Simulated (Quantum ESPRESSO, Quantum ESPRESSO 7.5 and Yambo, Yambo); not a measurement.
# Excitons of PdS2 (1T monolayer): kernels and approximations

Aim: follow the lowest exciton of PdS2 (1T monolayer) as the mesh is refined.

Program: Quantum ESPRESSO 7.5 and Yambo 5.3.0. Level of theory: PBE and many-body steps on it, plane waves. Results are calculated unless marked as measured.

In doubt: a PseudoDojo file used here is known to give poor structures and forces, which bears on pressures, cells, forces and phonons.

## Step 1: The starting structure

The cell holds 3 atoms: 1 Pd and 2 S. Cell: a = 3.550 Å, b = 3.550 Å, c = 15.000 Å, α = 90.0°, β = 90.0°, γ = 120.0°. Vacuum lies along c.

The structure was relaxed with PBE. The runs that relaxed it are not among those shown.

## Step 2: Empty states on the mesh, 6×6×1 mesh, 127 bands

This step: Quantum ESPRESSO 7.5; DFT, PBE, plane waves, norm-conserving pseudopotentials.

The sums over transitions need many empty states on a uniform mesh; this step solves for them.

pw.in reads:

```
&control
  calculation = 'nscf'
  prefix = 'x'
  outdir = 'o'
  pseudo_dir = 'pseudo'
/
&system
  ibrav = 0
  nat = 3
  ntyp = 2
  ecutwfc = 74.0
  nbnd = 127
  force_symmorphic = .true.
/
&electrons
  conv_thr = 1e-9
  electron_maxstep = 80
  diago_full_acc = .true.
  diago_thr_init = 5e-6
/
ATOMIC_SPECIES
  Pd 106.42 Pd.upf
  S 32.06 S.upf
CELL_PARAMETERS angstrom
  3.5501569338 0.0000000000 0.0000000000
  -1.7750784670 3.0745260921 0.0000000000
  0.0000000000 0.0000000000 15.0000000000
ATOMIC_POSITIONS crystal
  Pd 0.0000000000 0.0000000000 0.5000000000
  S 0.3333333333 0.6666666667 0.5829582139
  S 0.6666666667 0.3333333333 0.4170417861
K_POINTS automatic
  6 6 1 0 0 0
```

On the command line:

```console
OMP_NUM_THREADS=1 mpirun -n 4 pw.x -nk 4 -in pw.in > pw.out
```

What it wrote:

```text
Program PWSCF v.7.5 starts

     This program is part of the open-source Quantum ESPRESSO suite
     for quantum simulation of materials; please cite
         "P. Giannozzi et al., J. Phys.:Condens. Matter 21 395502 (2009);
         "P. Giannozzi et al., J. Phys.:Condens. Matter 29 465901 (2017);
         "P. Giannozzi et al., J. Chem. Phys. 152 154105 (2020);
     in publications or presentations arising from this work. More details at

     Atomic positions and unit cell read from directory:
     o/x.save/

     Message from routine setup:
[...]
29.1933  29.3617  29.5198  29.6404  30.0245  30.8693  31.1047  31.3517
     [... 4 further rows ...]
    40.1402  40.3259  40.8682  40.9923  41.2379  41.9111  42.2771  42.3805
    42.8245  42.8322  42.9263  43.1697  43.2538  43.7242  44.4197

          k = 0.0000-0.5774 0.0000 ( 11910 PWs)   bands (ev):

     [... further k-points ...]

     highest occupied, lowest unoccupied level (ev):    -1.1743    0.3296

     XML data file, pseudopotentials, collected wavefunctions

=------------------------------------------------------------------------------=
   JOB DONE.
=------------------------------------------------------------------------------=
```

Elapsed: 26 s, on 4 MPI ranks of Arm Neoverse V2, shared host; peak memory 0.8 GiB; 1.8 min of CPU time.

Numbers from this step:

```
gap                                                           : 1.504 eV
k of the valence top                                          : 0, 0, 0
k of the conduction bottom                                    : 0, 0.1667, 0
least direct gap                                              : 1.602 eV
k points computed                                             : 7
lowest point of the top converged band, above the valence top : 44.54 eV
```

On this mesh the gap is 1.504 eV.

The density comes from a self-consistent run that is not shown.

## Step 3: Conversion and set-up

This step: Yambo 5.3.0; conversion and set-up on PBE, plane waves, norm-conserving pseudopotentials.

The states are converted to the many-body program's format and the q mesh is built.

On the command line:

```console
(cd o/x.save; p2y > p2y.log; mv SAVE ../..); yambo > setup.log
```

What it wrote:

```text
 Yambo, version 5.3.0

 [02] CORE Variables Setup
 =========================

  [02.01] Unit cells
  ==================

  Cell kind             :  HCP
  Atoms in the cell     :  Pd  S
  number of Pd atoms    :  1
  number of S  atoms    :  2

  List of atomic masses
  Mass of Pd    :  106.4200
  Mass of S     :  32.06000

  List of atomic coordinates    : [cc]
  Pd1       :   0.00000   0.00000  14.17295  order 1
  S1       : -0.46142E-09   3.8733       16.524      order 2
  S2       :   3.35441   1.93667  11.82142  order 3

[...]
BZ  Q-points                                      :   36

 K/Q-points units:
 rlu = crystal or reduced units; cc = cartesian coordinates; iku = interal k-units

 Q [1]          [rlu]:  0.000000  0.000000  0.000000
 Q [2]          [rlu]: -0.38927E-16  0.16667       0.0000
 Q [3]          [rlu]: -0.77854E-16  0.33333       0.0000
 Q [4]          [rlu]:  0.11678E-15 -0.50000       0.0000
 Q [5]          [rlu]:  0.166667  0.166667  0.000000
 Q [6]          [rlu]:  0.166667  0.333333  0.000000
 Q [7]          [rlu]:  0.333333  0.333333  0.000000

  [03.01] X indexes
  =================

   [03.01.01] Sigma indexes
   ========================

 [06] Game Over & Game summary
```

## Step 4: Screening and self-energy, 6×6×1 mesh, 127 bands, screening to 142.9 eV

Now the one-shot GW correction: screening in the RPA, then the self-energy of the levels asked for.

This step: G0W0 on PBE, plane waves, norm-conserving pseudopotentials.

gw1.in reads:

```
HF_and_locXC
gw0
dyson
ppa
em1d
rim_cut
rim_w
RandQpts= 3000000
RandGvec= 100 RL
CUTGeo= "slab z"
RandGvecW= 9 RL
EXXRLvcs= 74 Ry
VXCRLvcs= 296 Ry
Chimod= "HARTREE"
% BndsRnXp
 1 | 127 |
%
NGsBlkXp= 10.5 Ry
% LongDrXp
 1 | 1 | 0 |
%
% GbndRnge
 1 | 127 |
%
DysSolver= "n"
ExtendOut
PPAPntXp= 27.21138 eV
% QPkrange
 1 | 7 | 10 | 17 |
%
```

On the command line:

```console
OMP_NUM_THREADS=1 mpirun -n 4 yambo -F gw1.in -J gw1 -C gw1 > gw1.log
```

What it wrote:

```text
 Yambo, version 5.3.0

 [02] CORE Variables Setup
 =========================

  [... cell, symmetries and grids as in the set-up ...]

  [02.05] Energies & Occupations
  ==============================

  [X] === General ===
  [X] Electronic Temperature                        :  0.000000  0.000000 [eV K]
  [X] Bosonic    Temperature                        :  0.000000  0.000000 [eV K]
  [X] Finite Temperature mode                       : no
  [X] El. density                                   :  0.18323E+24 [cm-3]
[...]
Sc bands terminator                              : no
  Sx RL components                                 :  11867

  QP @ state[ 1 ] K range                          :   1   7
  QP @ state[ 1 ] b range                          :  10  17
  GF energies kind                                 : Perdew, Burke & Ernzerhof(X)+Perdew, Burke & Ernzerhof(C)
  GF WF`s kind                                     : Perdew, Burke & Ernzerhof(X)+Perdew, Burke & Ernzerhof(C)
  Xs energies kind                                 : Perdew, Burke & Ernzerhof(X)+Perdew, Burke & Ernzerhof(C)
  Xs WF`s kind                                     : Perdew, Burke & Ernzerhof(X)+Perdew, Burke & Ernzerhof(C)

 [14] Game Over & Game summary
```

This step gave:

```
G0W0 gap on the mesh                         : 2.656 eV
starting gap on the mesh                     : 1.504 eV
k of the valence top                         : 0, 0, 0
k of the conduction bottom                   : 0, 0.1667, 0
least direct G0W0 gap on the computed points : 2.686 eV
```

The gap on the mesh goes from 1.50 eV to 2.66 eV, a correction of +1.15 eV.

The gap opens by 1.152 eV; the next steps shift the empty bands rigidly by 1.084 eV, the correction at the start's least direct gap.

## Step 5: Excitons

Optical absorption needs the electron-hole interaction, solved here in a basis of vertical transitions on the mesh.

This step: Bethe-Salpeter equation on PBE with a scissors shift, plane waves, norm-conserving pseudopotentials.

bse2.in reads:

```
optics
bss
bse
em1s
dipoles
rim_cut
rim_w
RandQpts= 3000000
RandGvec= 100 RL
CUTGeo= "slab z"
RandGvecW= 9 RL
Chimod= "HARTREE"
BSKmod= "SEX"
BSEmod= "resonant"
BSSmod= "d"
BSENGexx= 30 Ry
BSENGBlk= 6 Ry
% BSEQptR
 1 | 1 |
%
% BSEBands
 9 | 17 |
%
% BEnRange
 0 | 8 | eV
%
% BDmRange
 0.1 | 0.1 | eV
%
BEnSteps= 161
% BLongDir
 1 | 0 | 0 |
%
% BndsRnXs
 1 | 67 |
%
NGsBlkXs= 6 Ry
% LongDrXs
 1 | 1 | 0 |
%
% KfnQP_E
 1.084 | 1.0 | 1.0 |
%
WRbsWF
```

On the command line:

```console
OMP_NUM_THREADS=1 mpirun -n 4 yambo -F bse2.in -J bse2 -C bse2 > bse2.log
```

What it wrote:

```text
 Yambo, version 5.3.0

 [02] CORE Variables Setup
 =========================

  [... cell, symmetries and grids as in the set-up ...]

  [02.05] Energies & Occupations
  ==============================

  [X] === General ===
  [X] Electronic Temperature                        :  0.000000  0.000000 [eV K]
  [X] Bosonic    Temperature                        :  0.000000  0.000000 [eV K]
  [X] Finite Temperature mode                       : no
  [X] El. density                                   :  0.18323E+24 [cm-3]
  [X] Fermi Level                                   : -1.174310 [eV]

  [X] === Gaps and Widths ===
  [X] Conduction Band Min                           :  1.503931 [eV]
  [X] Valence Band Max                              :  0.000000 [eV]
  [X] Filled Bands                                  :  15
  [X] Empty Bands                                   :   16  127
  [X] Direct Gap                                    :  1.601888 [eV]
  [X] Direct Gap localized at k                     :  2
  [X] Indirect Gap                                  :  1.503931 [eV]
  [X] Indirect Gap between kpts                     :  1  2
  [X] Last valence band width                       :  1.252275 [eV]
  [X] 1st conduction band width                     :  1.047930 [eV]

 [03] Transferred momenta grid and indexing
 ==========================================

 [BZ sampling] Q-grid is User defined and/or read from the database

 IBZ Q-points                                      :   7
 BZ  Q-points                                      :   36

 K/Q-points units:
 rlu = crystal or reduced units; cc = cartesian coordinates; iku = interal k-units

 Q [1]          [rlu]:  0.000000  0.000000  0.000000
 Q [2]          [rlu]: -0.38927E-16  0.16667       0.0000
 Q [3]          [rlu]: -0.77854E-16  0.33333       0.0000
 Q [4]          [rlu]:  0.11678E-15 -0.50000       0.0000
 Q [5]          [rlu]:  0.166667  0.166667  0.000000
 Q [6]          [rlu]:  0.166667  0.333333  0.000000
 Q [7]          [rlu]:  0.333333  0.333333  0.000000

  [03.01] X + BSE indexes
  =======================

   [03.01.01] Sigma indexes
   ========================

 [04] Coloumb potential Random Integration (RIM)
 ===============================================

 Performing RIM of v_slab

  [04.01] RIM initialization
  ==========================

  * Diagonal components only detected *

  8 x (sBL volume)        :  0.049890 [a.u.]
  sBZ random points       :  3000000
  Points outside the sBZ  :  24000829
  RL volume               :  0.224505 [a.u.]
  Integrated volume       :  0.224497 [a.u.]

  [04.02] RIM integrals
  =====================

  Gamma point sphere radius             :  0.042321 [a.u.]
  Points outside the sphere             :  2398884
  [Int_sBZ(q=0) 1/q^2]*(Vol_sBZ)^(-1/3) =:  7.540131
                                 should be <:  7.795600

  Summary of Coulomb integrals for non-metallic bands |Q|[au] RIM/Bare

  Q [1] 0.100000E-4 0.967229 * Q [2] 0.180240 1.021878
  Q [5] 0.312185 1.031273 * Q [3] 0.360480 1.027304
  Q [6] 0.476871 1.018638 * Q [4] 0.540720 1.015160
  Q [7] 0.624370 1.011481
  Non-periodic chartesian directions : none
  Optical renormalization            :  28.34589 [au]
  Polarizability dimension           : length

 [05] Coloumb potential CutOffslab
 =================================

 Cut directionsZ
 Slab Cutoff:Z
 Symmetry test passed : yes

 [06] External/Internal QP corrections
 =====================================

 [QP_apply] Action to be applied: USER defined scissor

  [06.01]  QP corrections report
  ==============================

  [K+QP] === General ===
  [K+QP] Electronic Temperature                     :  0.000000  0.000000 [eV K]
  [K+QP] Bosonic    Temperature                     :  0.000000  0.000000 [eV K]
  [K+QP] Finite Temperature mode                    : no
  [K+QP] El. density                                :  0.18323E+24 [cm-3]
  [K+QP] Fermi Level                                :  0.000000 [eV]

  [K+QP] === Gaps and Widths ===
[...]
[WARNING] [r,Vnl^pseudo] included in position and velocity dipoles.

  [WARNING] In case H contains other non local terms, these are neglected

 [08] Static Dielectric Matrix
 =============================

 [WR./bse2//ndb.em1s]------------------------------------------------------------
  Brillouin Zone Q/K grids (IBZ/BZ)                :    7   36    7   36
  RL vectors                                       :  14339 [WF]
  Coulomb cutoff potential                         : slab z
  Electronic Temperature                           :  0.000000 [K]
  Bosonic    Temperature                           :  0.000000 [K]
  Static diel. fun.  energies                      : Perdew, Burke & Ernzerhof(X)+Perdew, Burke & Ernzerhof(C)
  wavefunctions                                    : Perdew, Burke & Ernzerhof(X)+Perdew, Burke & Ernzerhof(C)
  Global Gauge                                     : length
  X matrix size                                    :  305
  X band range                                     :    1   67
  X e/h energy range                               : -1.000000 -1.000000 [eV]
  X Time ordering                                  : T
  X Hxc Kernel                                     : HARTREE
  X Drude frequency                                :  0.000000  0.000000
  X poles                                          :  100.0000 [o/o]
  RL vectors in the sum                            :  14339
  [r,Vnl] included                                 : yes
  Field direction                                  :  0.707107E-5  0.707107E-5   0.00000
  BZ energy Double Grid                            : no
  BZ energy DbGd points                            : 0
  BZ Q point size factor                           : -1.000000
  X Optical Averaged directions                    : none

 [09] Bethe Salpeter Equation driver
 ===================================

 [WARNING] Coulomb cutoff at q=0. Default/Suggested Lkind= bar

  [09.01] Bethe Salpeter Equation @q1
  ===================================

   [09.01.01] Transition pre-analysis @q1
   ======================================

   [09.01.02] Transition Groups build-up @q1
   =========================================

   [BSK] Transition groups (total):  14
   [BSK] Size (resonant):   504
   [BSK]         (total):   504
   [BSK] N. of matrices :  1

   [09.01.03] Loading Dipoles @q1
   ==============================

   [09.01.04] Independent Particles properties @q1
   ===============================================

   Optical renormalization       :  28.34589 [a.u.]
   Polarizability dimension      : length

   ==========================================================

   [BSE] Exchange components :  3079
   [BSE] Correlation components :   305  1425

    [09.01.05.01] RIM-W interpolation
    =================================

    [WARNING] RIM-W works only for 2D semiconductors with slab cutoff
    Found compatible q grid: 2D
    q_min[ 1 ]:  0.16667      0.35488E-11   0.0000     [rlu]
     0.166667  0.083333  0.000000 [iku]
    q_min[ 2 ]:  0.38927E-16  0.16667       0.0000     [rlu]
     0.38927E-16  0.16667       0.0000     [iku]
    G-vectors :   9
    G-vectors loaded:   63
    Number of interpolated frequencies:  1

    Evaluating coefficients q = 0

    [09.01.05.02] RIM-W integrals
    =============================

    8 x (sBL volume)        :  0.049890 [a.u.]
    sBZ random points       :  3000000
    Points outside the sBZ  :  24000829
    RL volume               :  0.224505 [a.u.]
    Integrated volume       :  0.224497 [a.u.]

    [09.01.05.03] RIM integrals
    ===========================

    Comparison between head Wc = W - v averages: < Wc > [au] RIM-W/RIM

     < -Wc [Q = 1] > 0.402691E-1 0.624137E-4 * < -Wc [Q = 2] > 0.005649 0.005458
     < -Wc [Q = 3] > 0.100252E-2 0.981487E-3 * < -Wc [Q = 4] > 0.332834E-3 0.329288E-3
     < -Wc [Q = 5] > 0.001474 0.001437 * < -Wc [Q = 6] > 0.470848E-3 0.465054E-3
     < -Wc [Q = 7] > 0.214788E-3 0.212358E-3

    Comparison between head Wc = W - v averages: < Wc > [au] RIM-W/RIM

     < -Wc [G = 1,G`=0] > 0.402691E-1 0.624137E-4 * < -Wc [G = 2,G`=0] >-0.002363 0.000000
     < -Wc [G = 3,G`=0] >-0.002362 0.000000 * < -Wc [G = 4,G`=0] > 0.447740E-4  0.00000
     < -Wc [G = 5,G`=0] > 0.447331E-4  0.00000 * < -Wc [G = 6,G`=0] > 0.132417E-3  0.00000
     < -Wc [G = 7,G`=0] > 0.132453E-3  0.00000 * < -Wc [G = 8,G`=0] >-0.341420E-4  0.00000
     < -Wc [G = 9,G`=0] >-0.341422E-4  0.00000

    [09.01.05.04] Screened interaction header I/O
    =============================================

    [09.01.05.05] Main kernel loop
    ==============================

    [09.01.05.06] Wave-Function Phases
    ==================================

    [BSE] WF phases found       :  73.80952 [o/o]

   [09.01.06] BSE solver(s) @q1
   ============================

   [09.01.07] Diago Solver @q1
   ===========================

 [12] Game Over & Game summary
```

Numbers from this step:

| Quantity | Value |
| --- | --- |
| transitions in the window | 504 |
| direct gap of the transition levels | 2.686 eV |
| lowest state | 1.856 eV |
| first strong exciton (over a fiftieth of the strongest listed) | 1.881 eV |
| binding of the lowest state below the direct gap | 0.8298 eV |

The lowest state lies at 1.856 eV, 0.830 eV under the direct gap.

Lines within 3 meV are set at the lowest of them, and the highest group, which the list may cut short, is left out. Exciton lines, with heights relative to the strongest:

```tsv
position (eV)	lines merged	strength, relative
1.856	2	0.5
1.881	2	100
1.889	4	4.0
1.919	2	0.0
1.935	1	0.5
1.945	1	0.3
1.953	5	1.7
1.979	2	0.8
1.988	1	0.1
1.991	1	0.3
1.995	1	0.0
2.008	1	0.1
```

The Im polarisability of the sheet has structure finer than the step of the table below, so its rows give means over 0.25 eV, whole bins alone (the curve runs from 0 to 8 eV). Peaks (eV: height): BSE 1.900: 72.3, 2.550: 29.7; no electron-hole interaction 2.750: 60.7, 3.500: 32.8.

Sheet polarisability (bohr); field along x; broadening 0.1 eV; transition window only. Limits: finite bands, cutoff and mesh; no spin polarisation; d states lean on the start; no spin-orbit coupling; exciton not shown settled in the k mesh. The Im polarisability of the sheet by photon energy; means over each step:

```tsv
photon energy (eV)	BSE	no electron-hole interaction
0.25	0.407	0.185
0.50	0.548	0.223
0.75	0.783	0.274
1.00	1.23	0.347
1.25	2.26	0.457
1.50	5.86	0.632
1.75	33.9	0.943
2.00	41.0	1.60
2.25	12.4	3.48
2.50	23.9	14.7
2.75	22.9	46.3
3.00	9.41	14.1
3.25	7.78	19.1
3.50	8.47	29.0
3.75	8.72	14.4
4.00	6.53	10.8
4.25	3.47	8.48
4.50	2.33	8.84
4.75	2.66	9.04
5.00	2.48	4.65
5.25	2.69	3.16
5.50	2.11	2.43
5.75	1.31	2.78
6.00	1.61	2.62
6.25	1.23	2.77
6.50	0.414	1.55
6.75	0.215	1.86
7.00	0.165	1.83
7.25	0.143	0.638
7.50	0.101	0.278
7.75	0.0845	0.205
```

(Continued in part 2 of 4.)

[Paths, hosts, dates, memory and timing lines, banners, echoed tables and standing remarks are left out of the program output.]

[Logs are printed without paths, hosts, clocks, repeated set-up lines and the standing remarks that a program may print on its own settings, such as how far it seeks lower states.]

[Runs of the session that timed out or met a known fault of the program may be left out.]

[Hosts, paths, dates, database ids (printed as entryN), source tags and the programs' standing remarks are cut or masked in the printed files.]
